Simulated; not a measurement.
```json
{"subject": "Nb(100) slab, 3 layers: from the cell to its phonons", "lattice_ang": [[3.27, 0.0, -0.0], [0.0, 3.27, -0.0], [-0.0, -0.0, 30.4]], "atoms": [["Nb", 0.0, 0.0, 0.2203], ["Nb", 0.5, 0.5, 0.2681], ["Nb", 1.0, 0.0, 0.3159]], "method": "DFT PBE, scalar-relativistic, plane waves, PAW", "program": "unnamed code", "settings_of_one_run": "cutoff 420 eV, 12×12×1 k-mesh, 4×4×1 q-mesh, Methfessel-Paxton occupations, smearing width 0.15 eV", "cost": "5 runs, 5.5 min in all on 8 threads of Intel Xeon Platinum 8488C (Sapphire Rapids), shared host (the runs of this entry)", "notes": "Values taken over the cell’s volume include its vacuum. The program’s warnings: symmetry narrowed by fft grid and vibrations at or below zero. With no gap, or one that is small against the smearing, the frequencies hang on the k mesh and the smearing, most of all near Kohn anomalies. In a sheet or slab the interpolated bending branch near Γ is rough, since the rotational sum rule isn’t imposed. The starting cell was built on a prototype and not taken from a measurement. These are harmonic frequencies at zero temperature: anharmonic shifts, linewidths and thermal expansion are left out.", "results": {"space_group_after_relaxation_within_0p01_a": "P4/mmm", "area_per_atom": "3.56 Å²", "electronic_character": "no gap on this mesh", "highest_optical_mode_at_the_zone_centre_no_lo_to_term": "257 cm⁻¹", "lowest_optical_zone_centre_mode": "104 cm⁻¹", "lowest_mode_on_the_q_mesh_acoustic_modes_at_gamma_apart": "34.7 cm⁻¹", "highest_frequency_on_the_path_or_at_a_solved_wavevector": "273 cm⁻¹", "imaginary_modes_on_the_4x4x1_q_mesh": "none"}}
```

[Logs are printed without paths, hosts, clocks, repeated set-up lines and the standing remarks that a program may print on its own settings, such as how far it seeks lower states.]

[Hosts, paths, dates, database ids (printed as entryN), source tags and the programs' standing remarks are cut or masked in the printed files.]
